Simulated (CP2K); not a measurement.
## Inner-shell spectrum of dimethyl sulfone

Wanted: line positions and strengths at the C K edge of dimethyl sulfone.

Main program and level: CP2K 2026.2; linear-response TDDFT with core-valence separation, all-electron GAPW.

Report form: the programs' logs are mostly left out.

## (1) Set-up

Bond lengths: C1–S2 1.776 Å, S2–C3 1.776 Å, S2–O4 1.450 Å, S2–O5 1.450 Å, C1–H6 1.092 Å, C1–H7 1.092 Å, C1–H8 1.092 Å, C3–H9 1.092 Å, C3–H10 1.091 Å, C3–H11 1.092 Å. Angles: C1–S2–C3 103.0°, C1–S2–O4 107.8°, C1–S2–O5 107.8°, C3–S2–O4 107.8°, C3–S2–O5 107.8°, O4–S2–O5 121.0°, S2–C1–H6 108.9°, S2–C1–H7 108.2°, S2–C1–H8 108.9°, H6–C1–H7 110.0°, H6–C1–H8 110.8°, H7–C1–H8 110.0°, S2–C3–H9 108.2°, S2–C3–H10 108.9°.

## (2) Geometry

The start structure is a rough guess, built from the bonding pattern.

Input file run.inp:

```
&GLOBAL
  PROJECT mol
  RUN_TYPE GEO_OPT
  PRINT_LEVEL LOW
  PREFERRED_DIAG_LIBRARY SCALAPACK
&END GLOBAL
&MOTION
  &GEO_OPT
    OPTIMIZER BFGS
    MAX_ITER 60
    MAX_FORCE 6.0E-4
    MAX_DR 6.0E-3
    RMS_DR 3.0E-3
  &END GEO_OPT
&END MOTION
&FORCE_EVAL
  &DFT
    BASIS_SET_FILE_NAME BASIS_MOLOPT_UZH
    POTENTIAL_FILE_NAME POTENTIAL_UZH
    CHARGE 0
    &MGRID
      CUTOFF 320
      REL_CUTOFF 40
    &END MGRID
    &SCF
      EPS_SCF 1.0E-6
      MAX_SCF 60
    &END SCF
    &XC
      &XC_FUNCTIONAL PBE
      &END XC_FUNCTIONAL
    &END XC
  &END DFT
  &SUBSYS
    &CELL
      ABC 12 12 12
      PERIODIC XYZ
    &END CELL
    &TOPOLOGY
      &CENTER_COORDINATES
      &END CENTER_COORDINATES
    &END TOPOLOGY
    &COORD
      C     1.297200    0.589300   -0.040000
      S     0.072500   -0.615600   -0.489500
      C    -1.355100   -0.097600    0.431000
      O     0.497900   -1.898300    0.035400
      O    -0.222000   -0.444900   -1.898800
      H     0.945000    1.578400   -0.338400
      H     2.222600    0.347000   -0.566500
      H     1.457600    0.543700    1.038700
      H    -2.170300   -0.790800    0.213600
      H    -1.629000    0.911700    0.118700
      H    -1.116400   -0.123000    1.495800
    &END COORD
    &KIND C
      BASIS_SET TZV2P-MOLOPT-PBE-GTH-q4
      POTENTIAL GTH-PBE-q4
    &END KIND
    &KIND S
      BASIS_SET TZV2P-MOLOPT-PBE-GTH-q6
      POTENTIAL GTH-PBE-q6
    &END KIND
    &KIND O
      BASIS_SET TZV2P-MOLOPT-PBE-GTH-q6
      POTENTIAL GTH-PBE-q6
    &END KIND
    &KIND H
      BASIS_SET TZV2P-MOLOPT-PBE-GTH-q1
      POTENTIAL GTH-PBE-q1
    &END KIND
  &END SUBSYS
&END FORCE_EVAL
```

Run with:

```console
$ OMP_NUM_THREADS=4 cp2k.psmp -i run.inp -o run.out
```

Wall time 91 s (4 threads of Arm Neoverse V2, shared host); peak memory 0.96 GiB.

The optimisation converged. Bond lengths (Å): C1–S2 1.792, S2–C3 1.792, S2–O4 1.453, S2–O5 1.454, C–H 1.096.

## (3) C K edge, PBEh(45%), aug-cc-pVDZ

One atom of each bonding pattern is excited: C1 (bonded to S and 3 H), counted 2 times.

Input file run.inp:

```
&GLOBAL
  PROJECT mol
  RUN_TYPE ENERGY
  PRINT_LEVEL LOW
  PREFERRED_DIAG_LIBRARY SCALAPACK
&END GLOBAL
&FORCE_EVAL
  &DFT
    BASIS_SET_FILE_NAME EMSL_BASIS_SETS
    POTENTIAL_FILE_NAME POTENTIAL
    AUTO_BASIS RI_XAS MEDIUM
    CHARGE 0
    &MGRID
      CUTOFF 300
      REL_CUTOFF 50
      NGRIDS 5
    &END MGRID
    &QS
      METHOD GAPW
    &END QS
    &POISSON
      PERIODIC NONE
      PSOLVER WAVELET
    &END POISSON
    &SCF
      SCF_GUESS ATOMIC
      EPS_SCF 1.0E-07
      MAX_SCF 60
    &END SCF
    &XC
      &XC_FUNCTIONAL
        &HYB_GGA_XC_PBEH
          _BETA 0.45
        &END HYB_GGA_XC_PBEH
      &END XC_FUNCTIONAL
      &HF
        FRACTION 0.45
        &MEMORY
          MAX_MEMORY 6000
        &END MEMORY
      &END HF
    &END XC
    &XAS_TDP
      &DONOR_STATES
        DEFINE_EXCITED BY_INDEX
        ATOM_LIST 1
        STATE_TYPES 1s
        N_SEARCH 9
        LOCALIZE
      &END DONOR_STATES
      TAMM_DANCOFF T
      N_EXCITED 30
      GRID C 150 200
      &KERNEL
        RI_REGION 3
        &XC_FUNCTIONAL
          &HYB_GGA_XC_PBEH
            _BETA 0.45
          &END HYB_GGA_XC_PBEH
        &END XC_FUNCTIONAL
        &EXACT_EXCHANGE
          FRACTION 0.45
        &END EXACT_EXCHANGE
      &END KERNEL
    &END XAS_TDP
    &LOCALIZE
    &END LOCALIZE
  &END DFT
  &SUBSYS
    &CELL
      ABC 13 13 13
      PERIODIC NONE
    &END CELL
    &TOPOLOGY
      &CENTER_COORDINATES
      &END CENTER_COORDINATES
    &END TOPOLOGY
    &COORD
      C     1.310187    0.612371   -0.032383
      S     0.078554   -0.611136   -0.477476
      C    -1.376571   -0.097037    0.432862
      O     0.507691   -1.891530    0.059517
      O    -0.204296   -0.466944   -1.896559
      H     0.974607    1.605676   -0.350850
      H     2.217236    0.327234   -0.579357
      H     1.491905    0.573028    1.047348
      H    -2.154548   -0.827644    0.179548
      H    -1.679886    0.905095    0.109978
      H    -1.164879   -0.129114    1.507373
    &END COORD
    &KIND C
      BASIS_SET aug-cc-pVDZ
      POTENTIAL ALL
    &END KIND
    &KIND S
      BASIS_SET aug-cc-pVDZ
      POTENTIAL ALL
    &END KIND
    &KIND O
      BASIS_SET aug-cc-pVDZ
      POTENTIAL ALL
    &END KIND
    &KIND H
      BASIS_SET aug-cc-pVDZ
      POTENTIAL ALL
    &END KIND
  &END SUBSYS
&END FORCE_EVAL
```

Elapsed: 32 s, on 4 threads; peak memory 1.8 GiB; 92 s of CPU time.

173 basis functions. The leading line of an atom is its first one with 35 % of the strongest within 2.5 eV of its lowest line over the strength cut. The first lines with a strength over 0.0015, states within 0.01 eV together:

| atom | energy (eV) | states | strength, one atom |
| --- | --- | --- | --- |
| C1 (bonded to S and 3 H), 2 alike | 284.37 | 1 | 0.0403 |
|  | 284.76 | 1 | 0.0034 |
|  | 285.32 | 1 | 0.0254 |
|  | 285.41 | 1 | 0.0225 |
|  | 286.60 | 1 | 0.0059 |
|  | 287.00 | 1 | 0.0019 |
|  | 287.24 | 1 | 0.0042 |

On this uncorrected scale the thresholds (GW2X ionisation energy less its shift, from the run below) lie at C1 287.2 eV; lines above them are discretised continuum.

Broadened with Gaussians of full width 0.5 eV, alike atoms added (oscillator strength per eV; rows of zeros left out):

| E (eV) | sum |
| --- | --- |
| 283.75 | 0.002 |
| 284.00 | 0.034 |
| 284.25 | 0.129 |
| 284.50 | 0.131 |
| 284.75 | 0.047 |
| 285.00 | 0.054 |
| 285.25 | 0.156 |
| 285.50 | 0.142 |
| 285.75 | 0.036 |
| 286.00 | 0.006 |
| 286.25 | 0.009 |
| 286.50 | 0.021 |
| 286.75 | 0.023 |
| 287.00 | 0.024 |
| 287.25 | 0.034 |
| 287.50 | 0.047 |
| 287.75 | 0.062 |
| 288.00 | 0.070 |
| 288.25 | 0.083 |
| 288.50 | 0.049 |
| 288.75 | 0.021 |
| 289.00 | 0.020 |
| 289.25 | 0.011 |
| 289.50 | 0.007 |
| 289.75 | 0.009 |
| 290.00 | 0.005 |
| 290.25 | 0.002 |
| 290.50 | 0.002 |
| 290.75 | 0.002 |
| 291.00 | 0.008 |
| 291.25 | 0.018 |
| 291.50 | 0.018 |
| 291.75 | 0.006 |
| 292.00 | 0.002 |
| 292.25 | 0.007 |

## (4) GW2X correction, C K edge

Changed: GW2X switched on. The orbitals of the earlier run with this functional and basis are copied in, so most of the SCF is skipped.

Edit run.inp of step 3 so:

```diff
@@ -25,3 +25,3 @@
     &SCF
-      SCF_GUESS ATOMIC
+      SCF_GUESS RESTART
       EPS_SCF 1.0E-07
@@ -64,2 +64,4 @@
       &END KERNEL
+      &GW2X
+      &END GW2X
     &END XAS_TDP
```

The job ended after 13 s (4 threads; peak memory 1.9 GiB; 33 s of CPU time).

The closing ENERGY line (-626.420 Ha) differs from the SCF total energy (-628.080 Ha); it is printed after the GW2X step and isn't used here.

Against PBEh(45%) in aug-cc-pVDZ, the leading line moves by +6.08 eV, to 290.45 eV.

| atom | GW2X shift (eV) | core ionisation energy (eV) | leading line (eV) | term value (eV) |
| --- | --- | --- | --- | --- |
| C1 | 6.09 | 293.25 | 290.45 | 2.80 |

## (5) Another functional, C K edge

Changed: functional from PBEh(45%) to PBE.

Edit run.inp of step 3 so:

```diff
@@ -31,12 +31,5 @@
       &XC_FUNCTIONAL
-        &HYB_GGA_XC_PBEH
-          _BETA 0.45
-        &END HYB_GGA_XC_PBEH
+        &PBE
+        &END PBE
       &END XC_FUNCTIONAL
-      &HF
-        FRACTION 0.45
-        &MEMORY
-          MAX_MEMORY 6000
-        &END MEMORY
-      &END HF
     &END XC
@@ -56,9 +49,5 @@
         &XC_FUNCTIONAL
-          &HYB_GGA_XC_PBEH
-            _BETA 0.45
-          &END HYB_GGA_XC_PBEH
+          &PBE
+          &END PBE
         &END XC_FUNCTIONAL
-        &EXACT_EXCHANGE
-          FRACTION 0.45
-        &END EXACT_EXCHANGE
       &END KERNEL
```

Run time: 20 s. Hardware: 4 threads; peak memory 1.2 GiB.

Against PBEh(45%) in aug-cc-pVDZ, the leading line moves by -13.94 eV, to 270.43 eV; the strength of C1's goes from 0.0403 to 0.0025, so the two may not be the same state. The next line of C1 over the strength cut lies 0.09 eV higher, against 0.39.

## (6) Another basis, C K edge

Changed: basis from aug-cc-pVDZ to pc-2.

Edit run.inp of step 3 so:

```diff
@@ -91,3 +91,3 @@
     &KIND C
-      BASIS_SET aug-cc-pVDZ
+      BASIS_SET pc-2
       POTENTIAL ALL
@@ -95,3 +95,3 @@
     &KIND S
-      BASIS_SET aug-cc-pVDZ
+      BASIS_SET pc-2
       POTENTIAL ALL
@@ -99,3 +99,3 @@
     &KIND O
-      BASIS_SET aug-cc-pVDZ
+      BASIS_SET pc-2
       POTENTIAL ALL
@@ -103,3 +103,3 @@
     &KIND H
-      BASIS_SET aug-cc-pVDZ
+      BASIS_SET pc-2
       POTENTIAL ALL
```

It took 43 s on 4 threads; peak memory 2.8 GiB.

Against PBEh(45%) in aug-cc-pVDZ, the leading line moves by -0.13 eV, to 284.24 eV; the strength of C1's goes from 0.0403 to 0.0427. The next line of C1 over the strength cut lies 0.55 eV higher, against 0.39.

| atom | energy (eV) | states | strength, one atom |
| --- | --- | --- | --- |
| C1 (bonded to S and 3 H), 2 alike | 284.24 | 1 | 0.0427 |
|  | 284.79 | 1 | 0.0043 |
|  | 285.11 | 1 | 0.0301 |
|  | 285.19 | 1 | 0.0227 |

## (7) Another input, C K edge

In this try the input is made faulty on purpose, to show what that does.

Edit run.inp of step 3 so:

```diff
@@ -91,3 +91,3 @@
     &KIND C
-      BASIS_SET aug-cc-pVDZ
+      BASIS_SET 3-21G*
       POTENTIAL ALL
@@ -95,3 +95,3 @@
     &KIND S
-      BASIS_SET aug-cc-pVDZ
+      BASIS_SET 3-21G*
       POTENTIAL ALL
@@ -99,3 +99,3 @@
     &KIND O
-      BASIS_SET aug-cc-pVDZ
+      BASIS_SET 3-21G*
       POTENTIAL ALL
@@ -103,3 +103,3 @@
     &KIND H
-      BASIS_SET aug-cc-pVDZ
+      BASIS_SET 3-21G*
       POTENTIAL ALL
```

Run time: 14 s. Hardware: 4 threads; peak memory 1.4 GiB; 32 s of CPU time.

The input has a fault: the basis is far too small. Against PBEh(45%) in aug-cc-pVDZ, the leading line moves by -0.88 eV, to 283.49 eV; the strength of C1's goes from 0.0403 to 0.0491. The next line of C1 over the strength cut lies 1.01 eV higher, against 0.39.

| atom | energy (eV) | states | strength, one atom |
| --- | --- | --- | --- |
| C1 (bonded to S and 3 H), 2 alike | 283.49 | 1 | 0.0491 |
|  | 284.50 | 1 | 0.0263 |
|  | 284.55 | 1 | 0.0329 |
|  | 286.63 | 1 | 0.0213 |

## (8) The C K edge level by level

| level | exact exchange (%) | C1 (eV) |
| --- | --- | --- |
| PBE | 0 | 270.43 |
| PBEh(45%) | 45 | 284.37 |
| PBEh(45%) + GW2X | 45 | 290.45 |

Leading lines.

## (9) Outcome

* C 1s ionisation energy, PBEh(45%) + GW2X: C1 293.25 eV
* C K edge, leading lines, PBEh(45%) + GW2X: C1 290.45 eV

**Reading.** At the C K edge the leading line of C1 moves from 270.4 eV (PBE) to 284.4 eV (PBEh(45%)); with GW2X it lies at 290.4 eV (PBEh(45%)). Lines are vertical, at one geometry, with no vibrational structure. GW2X ionisation energies and lines can be off by 1 to 2 eV either way, and a good line position may hide errors that cancel. These values hold no scalar relativity, about 0.1 eV for C 1s. Rydberg lines, and the discretised continuum above threshold, depend on the basis and the box.

[Logs are printed without paths, hosts, clocks, repeated set-up lines and the standing remarks that a program may print on its own settings, such as how far it seeks lower states.]

[Hosts, paths, dates, database ids (printed as entryN), source tags and the programs' standing remarks are cut or masked in the printed files.]
